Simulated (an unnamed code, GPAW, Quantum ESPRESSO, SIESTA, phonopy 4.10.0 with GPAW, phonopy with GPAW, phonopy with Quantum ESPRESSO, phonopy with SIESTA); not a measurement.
# LiBeH3 (Pm-3m): phonons from several programs, part 2 of 3

Wanted: supercells of LiBeH3 (Pm-3m) of one size, with several sources of forces.

Quantum ESPRESSO 7.5; DFT LDA, scalar-relativistic, plane waves, JTH PAW pseudopotentials (first level; the others are named where they enter).

So far, highest frequency (cm⁻¹): step 5 (force constants by phonopy, Quantum ESPRESSO LDA (own cell)) 1891.

The structure was built from a prototype and need not be the compound's stable phase.

**7. Displaced cells, GPAW LDA (own cell)**

Level of this step: DFT LDA, scalar-relativistic, plane waves, GPAW PAW setups (GPAW).

Input file forces.py:

```python
import os
import numpy as np
from ase.io import read, write
from gpaw import GPAW, PW, FermiDirac
from glob import glob
from ase.parallel import parprint, world

def calculator(label):
    return GPAW(mode=PW(650), xc='LDA', kpts={'size': (5, 5, 5), 'gamma': True}, occupations=FermiDirac(0.01),
                convergence={'forces': 1e-4, 'density': 1e-7}, maxiter=200, txt=label + '.txt')

forces = []
for name in sorted(glob('POSCAR-*')):
    atoms = read(name, format='vasp')
    atoms.calc = calculator(name.replace('POSCAR', 'disp'))
    forces.append(atoms.get_forces())
    parprint(name, 'energy', round(atoms.get_potential_energy(), 6), 'eV  largest force', round(float(abs(forces[-1]).max()), 5), 'eV/A', flush=True)
if world.rank == 0:
    np.save('forces.npy', np.array(forces))
```

Input file POSCAR:

```
Li Be H 
 1.0000000000000000
     3.1357756999999991    0.0000000000000000    0.0000000000000000
     0.0000000000000000    3.1357756999999991    0.0000000000000000
     0.0000000000000000    0.0000000000000000    3.1357756999999991
 Li  Be  H  
   1   1   3
Direct
  0.0000000000000000  0.0000000000000000  0.0000000000000000
  0.5000000000000000  0.5000000000000000  0.5000000000000000
  0.5000000000000000  0.5000000000000000  0.0000000000000000
  0.5000000000000000  0.0000000000000000  0.5000000000000000
  0.0000000000000000  0.5000000000000000  0.5000000000000000
```

Input file displace.py:

```python
import phonopy
from phonopy.interface.calculator import read_crystal_structure, write_supercells_with_displacements

cell, info = read_crystal_structure('POSCAR', interface_mode='vasp')
ph = phonopy.Phonopy(cell, supercell_matrix=[2, 2, 2], primitive_matrix='P')
ph.generate_displacements(distance=0.02)
write_supercells_with_displacements('vasp', ph.supercell, ph.supercells_with_displacements)
ph.save('phonopy_disp.yaml')
print(len(ph.supercells_with_displacements), 'displaced supercells of', len(ph.supercell), 'atoms')
```

Run with:

```sh
python displace.py
mpirun -n 4 gpaw python forces.py
```

Log:

```text
POSCAR-001 energy -139.541155 eV  largest force 0.02106 eV/A
POSCAR-002 energy -139.53982 eV  largest force 0.15468 eV/A
POSCAR-003 energy -139.540341 eV  largest force 0.11501 eV/A
```

Numbers from this step:

```yaml
net_force_left_over_by_displaced_cell: 0, 0, 0 eV/Å
```

The largest force components lie between 0.021 and 0.15 eV/Å. The forces are taken at 650 eV, well under the cutoff of the relaxation, so they carry a larger basis error.

**8. Force constants by phonopy, GPAW LDA (own cell)**

Input file phonons.py:

```python
import numpy as np
import phonopy

ph = phonopy.load('phonopy_disp.yaml', produce_fc=False, is_nac=False)
f = np.load('forces.npy')
ph.forces = f - f.mean(axis=1, keepdims=True)
ph.produce_force_constants()
ph.symmetrize_force_constants()
ph.run_mesh([2, 2, 2], is_gamma_center=True)
for q, w, x in zip(ph.mesh.qpoints, ph.mesh.weights, ph.mesh.frequencies):
    print('q', np.round(q, 4), 'weight', w, 'THz', np.round(x, 3))
ph.run_mesh([15, 15, 15], is_gamma_center=True)
ph.run_thermal_properties(temperatures=[100, 300], cutoff_frequency=0.05)
for t, F, S, C in zip(*ph.thermal_properties.thermal_properties):
    print(f'T {t:.0f} K  F {F:.3f} kJ/mol  S {S:.3f} J/K/mol  Cv {C:.3f} J/K/mol')
```

Run with:

```sh
python phonons.py
```

Log:

```text
q [0. 0. 0.] weight 1 THz [ 0.     0.     0.     3.818  3.818  3.818 16.981 16.981 16.981 24.138
 24.138 24.138 42.81  42.81  42.81 ]
q [-0.5  0.   0. ] weight 3 THz [ 3.36   3.36   9.432  9.432  9.8   12.772 20.173 20.173 22.254 22.254
 24.31  29.514 42.365 42.365 51.632]
q [-0.5 -0.5  0. ] weight 3 THz [-17.578   3.89    5.563   5.563  10.64   15.241  15.241  21.891  21.891
  27.539  27.539  30.983  38.453  41.645  54.387]
q [-0.5 -0.5 -0.5] weight 1 THz [-16.474 -16.474 -16.474   5.111   5.111   5.111  18.865  18.865  18.865
  30.576  30.576  30.576  42.297  42.297  56.361]
T 100 K  F 61.708 kJ/mol  S 11.025 J/K/mol  Cv 20.531 J/K/mol
T 300 K  F 55.297 kJ/mol  S 52.616 J/K/mol  Cv 59.106 J/K/mol
```

Worked out from the results:

| Quantity | Value |
| --- | --- |
| share of modes beyond 3i cm⁻¹ on the dense interpolated mesh | 0.0461 |
| lowest frequency on the path | -586.3 cm⁻¹ |
| highest optical zone-centre mode (no LO-TO term) | 1428 cm⁻¹ |
| lowest optical zone-centre mode | 127.3 cm⁻¹ |
| lowest mode on the q mesh (acoustic ones at the zone centre apart) | -586.3 cm⁻¹ |

No LO-TO term; unit eigenvectors of the mass-weighted matrix. The modes at Γ (shares of kinetic energy by element, %):

```
mode  frequency (cm⁻¹)  symmetry  Li %  Be %  H %
   1               0.0       T1u    37    47   16
   2               0.0       T1u    37    47   16
   3               0.0       T1u    37    47   16
   4             127.3       T1u    62    21   17
   5             127.3       T1u    62    21   17
   6             127.3       T1u    62    21   17
   7             566.4       T1u     1    31   68
   8             566.4       T1u     1    31   68
   9             566.4       T1u     1    31   68
  10             805.2       T2u     0     0  100
  11             805.2       T2u     0     0  100
  12             805.2       T2u     0     0  100
  13            1428.0       T1u     0     1   99
  14            1428.0       T1u     0     1   99
  15            1428.0       T1u     0     1   99
```

Frequencies (cm⁻¹) at each irreducible wavevector; negative means imaginary. Frequencies by wavevector:

```
 q (fractions)  star  mode 1  mode 2  mode 3  mode 4  mode 13  mode 14  mode 15
         0 0 0     1       0       0       0   127.3     1428     1428     1428
      -0.5 0 0     3   112.1   112.1   314.6   314.6     1413     1413     1722
   -0.5 -0.5 0     3  -586.3   129.7   185.6   185.6     1283     1389     1814
-0.5 -0.5 -0.5     1  -549.5  -549.5  -549.5   170.5     1411     1411     1880
```

Phonopy, no LO-TO term. Phonon branches along the path, in cm⁻¹:

```
    point  branch 1  branch 2  branch 3  branch 4  branch 12  branch 13  branch 14  branch 15
        Γ         0         0         0       127        805       1428       1428       1428
  halfway       103       103       232       243        811       1420       1420       1570
        X       112       112       315       315        984       1413       1413       1722
  halfway      -141       121       152       242       1026       1363       1401       1758
        M      -586       130       186       186       1034       1283       1389       1814
  halfway       113       144       210       290        950       1399       1410       1654
        Γ         0         0         0       127        805       1428       1428       1428
  halfway       162       162       167       286        946       1399       1399       1713
        R      -550      -550      -550       170       1020       1411       1411       1880
  halfway      -114       -86       138       168       1029       1372       1399       1790
        X       112       112       315       315        984       1413       1413       1722
jump to R      -550      -550      -550       170       1020       1411       1411       1880
  halfway      -568       -32       -32       152       1027       1348       1411       1839
        M      -586       130       186       186       1034       1283       1389       1814
```

The phonon density of states has structure finer than the step of the table below, so its rows give means over 100 cm⁻¹, whole bins alone (the curve runs from -589 to 1944 cm⁻¹). Peaks (cm⁻¹: height): Be 351.0: 0.00889, 478.4: 0.00718, 605.9: 0.00967; H 621.9: 0.0103, 1004.3: 0.0149, 1402.6: 0.0306, 1753.2: 0.00524; Li 127.9: 0.0238.

Phonopy on the run's constants, 19x19x19 mesh, Gaussian sigma 18.1 cm-1. The phonon density of states by wavenumber; means over each step; values in 1/cm⁻¹/cell:

```
wavenumber (cm⁻¹)       Be        H       Li
             -500   1.2e-5  0.00170        0
             -400   3.4e-5  0.00155        0
             -300   4.6e-5  0.00109        0
             -200   8.2e-5  0.00108   7.7e-6
             -100   7.4e-5   7.1e-4   1.9e-5
                0   4.2e-5   1.4e-4   4.2e-5
              100   6.4e-4   4.5e-4   0.0118
              200  0.00198  0.00118   0.0150
              300  0.00614  0.00310  0.00194
              400  0.00697  0.00225   5.2e-4
              500  0.00523  0.00223   2.9e-4
              600  0.00651  0.00742   1.7e-4
              700   9.7e-4  0.00814   4.4e-5
              800   2.7e-4  0.00673   1.8e-5
              900   5.1e-4  0.00953   5.2e-5
             1000   3.9e-4   0.0118   2.7e-5
             1100   1.3e-5   5.7e-4   1.1e-7
             1200        0   3.8e-6        0
             1300   5.6e-7  0.00209   1.9e-6
             1400   6.9e-5   0.0176   1.2e-5
             1500   1.7e-6   8.1e-4        0
             1600        0  0.00124        0
             1700        0  0.00355   6.9e-6
             1800        0  0.00425   1.1e-6
```

The thermal lines of the log leave the imaginary modes out and are not taken as results.

The highest mode goes from 1891 cm⁻¹ in the first level to 1880 cm⁻¹, in a cell 1.2 % larger, which alone would push it that way.

**9. The two compared: Quantum ESPRESSO LDA JTH PAW 50 (own cell) and GPAW LDA 650 (own cell)**

Modes are matched by rank at each shared wavevector, so modes of unlike symmetry can be paired where their order differs.

Worked out from the results:

```
root-mean-square difference             : 12.3 cm⁻¹
largest difference                      : 30.18 cm⁻¹
root-mean-square difference on the path : 12.7 cm⁻¹
largest difference on the path          : 80.7 cm⁻¹
```

The 12 of 57 modes that differ most. Frequencies side by side:

```
q (reciprocal lattice)  mode  Quantum ESPRESSO LDA JTH PAW 50 (own cell) (cm⁻¹)  GPAW LDA 650 (own cell) (cm⁻¹)
                 0 0 0    13                                               1450                            1428
                 0 0 0    14                                               1450                            1428
                 0 0 0    15                                               1450                            1428
              -0.5 0 0    13                                               1436                            1413
              -0.5 0 0    14                                               1436                            1413
           -0.5 -0.5 0     1                                             -606.8                          -586.3
           -0.5 -0.5 0    13                                               1313                            1283
           -0.5 -0.5 0    14                                               1414                            1389
        -0.5 -0.5 -0.5     1                                             -569.2                          -549.5
        -0.5 -0.5 -0.5     2                                             -569.2                          -549.5
        -0.5 -0.5 -0.5    13                                               1436                            1411
        -0.5 -0.5 -0.5    14                                               1436                            1411
```

Lines: Quantum ESPRESSO LDA JTH PAW 50 (own cell). Phonon branches along the path, in cm⁻¹:

```
  point  branch 1  branch 2  branch 3  branch 4  branch 12  branch 13  branch 14  branch 15
      Γ         0         0         0       120        808       1450       1450       1450
halfway        99        99       232       244        817       1442       1442       1589
      X       108       108       320       320        988       1436       1436       1738
halfway      -182       118       148       243       1029       1388       1425       1773
      M      -607       128       184       184       1036       1313       1414       1828
halfway       110       144       209       281        954       1423       1433       1671
      Γ         0         0         0       120        808       1450       1450       1450
halfway       161       161       166       278        950       1423       1423       1728
      R      -569      -569      -569       166       1023       1436       1436       1891
halfway      -157      -144       136       164       1032       1398       1424       1803
      X       108       108       320       320        988       1436       1436       1738
      R      -569      -569      -569       166       1023       1436       1436       1891
halfway      -588      -113      -113       148       1029       1376       1436       1851
      M      -607       128       184       184       1036       1313       1414       1828
```

The same for GPAW LDA 650 (own cell):

```
point  branch 1  branch 2  branch 3  branch 4  branch 12  branch 13  branch 14  branch 15
    Γ         0         0         0       127        805       1428       1428       1428
    X       112       112       315       315        984       1413       1413       1722
    M      -586       130       186       186       1034       1283       1389       1814
    Γ         0         0         0       127        805       1428       1428       1428
    R      -550      -550      -550       170       1020       1411       1411       1880
    X       112       112       315       315        984       1413       1413       1722
    R      -550      -550      -550       170       1020       1411       1411       1880
    M      -586       130       186       186       1034       1283       1389       1814
```

Differences on the mesh leave out the acoustic modes at Γ and count each listed wavevector once.

The largest difference on the solved modes is 30.2 cm⁻¹, 1.6 % of the first level's highest frequency, between 1313 and 1283 cm⁻¹ as paired by rank; along the path, away from Γ and branch by branch, the interpolated bands part by up to 81 cm⁻¹.

**10. The level's own cell, SIESTA LDA DZ**

A level has its own equilibrium cell, which is sought here; levels that aren't relaxed below take the first one's cell. Strictly confined atomic orbitals (DZ) keep the basis small; forces then carry an error of the basis and a ripple from the real-space grid.

This step: DFT LDA, numerical atomic orbitals (DZ), PseudoDojo norm-conserving pseudopotentials converted to PSML (SIESTA 5.4.2).

Input file relax.py:

```python
import os
import numpy as np
from ase.io import read, write
from ase.units import Rydberg
from ase.calculators.siesta import Siesta
from ase.calculators.siesta.parameters import Species
from ase.constraints import FixSymmetry
from ase.optimize import BFGS
from ase.filters import FrechetCellFilter

def calculator(label):
    return Siesta(label='siesta', directory=label, command='mpirun -n 4 siesta < PREFIX.fdf > PREFIX.out', xc='PW92', basis_set='DZ',
                  energy_shift=0.005 * Rydberg, mesh_cutoff=800 * Rydberg, spin='non-polarized', pseudo_path=os.path.abspath('pseudo'), symlink_pseudos=True,
                  species=[Species(symbol=e, basis_set='DZ', pseudopotential=e + '.psml') for e in ['Li', 'Be', 'H']],
                  fdf_arguments={'kgrid.MonkhorstPack': ['10 0 0 0.0', '0 10 0 0.0', '0 0 10 0.0'], 'SCF.DM.Tolerance': 1e-6, 'MaxSCFIterations': 200, 'SCF.MustConverge': True,
                                 'ElectronicTemperature': '0.01 eV', 'SCF.Mixer.Weight': 0.2, 'SCF.Mixer.History': 8, 'Diag.ParallelOverK': True, 'PAO.Polarization.NonPerturbative': True,
                                 'Grid.CellSampling': ['0.5 0.5 0.0', '0.5 0.0 0.5', '0.0 0.5 0.5']})

atoms = read('POSCAR')
atoms.set_constraint(FixSymmetry(atoms, symprec=1e-3))
atoms.calc = calculator('relax')
opt = BFGS(FrechetCellFilter(atoms), trajectory='relax.traj')
if not opt.run(fmax=0.002, steps=80):
    raise RuntimeError('relaxation not converged')
print('cell', atoms.cell.cellpar().round(4), 'volume per atom', round(atoms.get_volume() / len(atoms), 4))
```

Input file POSCAR:

```
Li Be H 
 1.0000000000000000
     3.1238459999999990    0.0000000000000000    0.0000000000000000
     0.0000000000000000    3.1238459999999990    0.0000000000000000
     0.0000000000000000    0.0000000000000000    3.1238459999999990
 Li  Be  H  
   1   1   3
Direct
  0.0000000000000000  0.0000000000000000  0.0000000000000000
  0.5000000000000000  0.5000000000000000  0.5000000000000000
  0.5000000000000000  0.5000000000000000  0.0000000000000000
  0.5000000000000000  0.0000000000000000  0.5000000000000000
  0.0000000000000000  0.5000000000000000  0.5000000000000000
```

Run with:

```sh
python relax.py
```

Log:

```text
[clock times left out]
Step          Energy          fmax
BFGS:    0     -613.510962        0.363191
BFGS:    1     -613.516536        0.353048
BFGS:    2     -613.611676        0.002722
BFGS:    3     -613.611680        0.000008
cell [ 3.2412  3.2412  3.2412 90.     90.     90.    ] volume per atom 6.81
```

Step by step:

```
step  energy less that of the first step (eV)  volume (Å³)
   1                                   0.0000        30.48
   2                                  -0.0056        30.58
   3                                  -0.1007        34.08
   4                                  -0.1007        34.05
```

```
conventional cell, symmetrised  before  after   change
                         a (Å)   3.124  3.241   +3.8 %
                         b (Å)   3.124  3.241   +3.8 %
                         c (Å)   3.124  3.241   +3.8 %
              volume (Å³/atom)    6.10   6.81  +11.7 %
```

The relaxed structure:

```
CELL_PARAMETERS angstrom
3.24121 0.00000 0.00000
0.00000 3.24121 0.00000
0.00000 0.00000 3.24121
ATOMIC_POSITIONS crystal
Li 0.00000 0.00000 0.00000
Be 0.50000 0.50000 0.50000
H 0.50000 0.50000 0.00000
H 0.50000 0.00000 0.50000
H 0.00000 0.50000 0.50000
```

Worked out from the results:

- volume per atom: 6.810 Å³

Its volume is 11.7 % above that of the first level, more than one functional should allow: the basis or the potentials of one of the two are at fault.

**11. Displaced cells, SIESTA LDA DZ (own cell)**

Input file forces.py:

```python
import os
import numpy as np
from ase.io import read, write
from ase.units import Rydberg
from ase.calculators.siesta import Siesta
from ase.calculators.siesta.parameters import Species
from glob import glob

def calculator(label):
    return Siesta(label='siesta', directory=label, command='mpirun -n 4 siesta < PREFIX.fdf > PREFIX.out', xc='PW92', basis_set='DZ',
                  energy_shift=0.005 * Rydberg, mesh_cutoff=800 * Rydberg, spin='non-polarized', pseudo_path=os.path.abspath('pseudo'), symlink_pseudos=True,
                  species=[Species(symbol=e, basis_set='DZ', pseudopotential=e + '.psml') for e in ['Li', 'Be', 'H']],
                  fdf_arguments={'kgrid.MonkhorstPack': ['5 0 0 0.0', '0 5 0 0.0', '0 0 5 0.0'], 'SCF.DM.Tolerance': 1e-6, 'MaxSCFIterations': 200, 'SCF.MustConverge': True,
                                 'ElectronicTemperature': '0.01 eV', 'SCF.Mixer.Weight': 0.2, 'SCF.Mixer.History': 8, 'Diag.ParallelOverK': True, 'PAO.Polarization.NonPerturbative': True,
                                 'Grid.CellSampling': ['0.5 0.5 0.0', '0.5 0.0 0.5', '0.0 0.5 0.5']})

forces = []
for name in sorted(glob('POSCAR-*')):
    atoms = read(name, format='vasp')
    atoms.calc = calculator(name.replace('POSCAR', 'disp'))
    forces.append(atoms.get_forces())
    print(name, 'energy', round(atoms.get_potential_energy(), 6), 'eV  largest force', round(float(abs(forces[-1]).max()), 5), 'eV/A', flush=True)
np.save('forces.npy', np.array(forces))
```

Input file POSCAR:

```
Li Be H 
 1.0000000000000000
     3.2412051000000002    0.0000000000000000    0.0000000000000000
     0.0000000000000000    3.2412051000000002    0.0000000000000000
     0.0000000000000000    0.0000000000000000    3.2412051000000002
 Li  Be  H  
   1   1   3
Direct
  0.0000000000000000  0.0000000000000000  0.0000000000000000
  0.5000000000000000  0.5000000000000000  0.5000000000000000
  0.5000000000000000  0.5000000000000000  0.0000000000000000
  0.5000000000000000  0.0000000000000000  0.5000000000000000
  0.0000000000000000  0.5000000000000000  0.5000000000000000
```

displace.py is that of step 7.

Run with:

```sh
python displace.py
python forces.py
```

Log:

```text
POSCAR-001 energy -4908.892554 eV  largest force 0.05656 eV/A
POSCAR-002 energy -4908.891027 eV  largest force 0.20982 eV/A
POSCAR-003 energy -4908.891824 eV  largest force 0.15997 eV/A
```

Worked out from the results:

| Quantity | Value |
| --- | --- |
| net force left over, by displaced cell | 2.00e-5, 2.90e-4, 2.00e-5 eV/Å |

The largest force components lie between 0.057 and 0.21 eV/Å.

(Part 2 of 3 ends here.)

[Host names and launcher messages were left out of these logs when they were recorded.]

[Logs are printed without paths, hosts, clocks, repeated set-up lines and the standing remarks that a program may print on its own settings, such as how far it seeks lower states.]

[Hosts, paths, dates, database ids (printed as entryN), source tags and the programs' standing remarks are cut or masked in the printed files.]
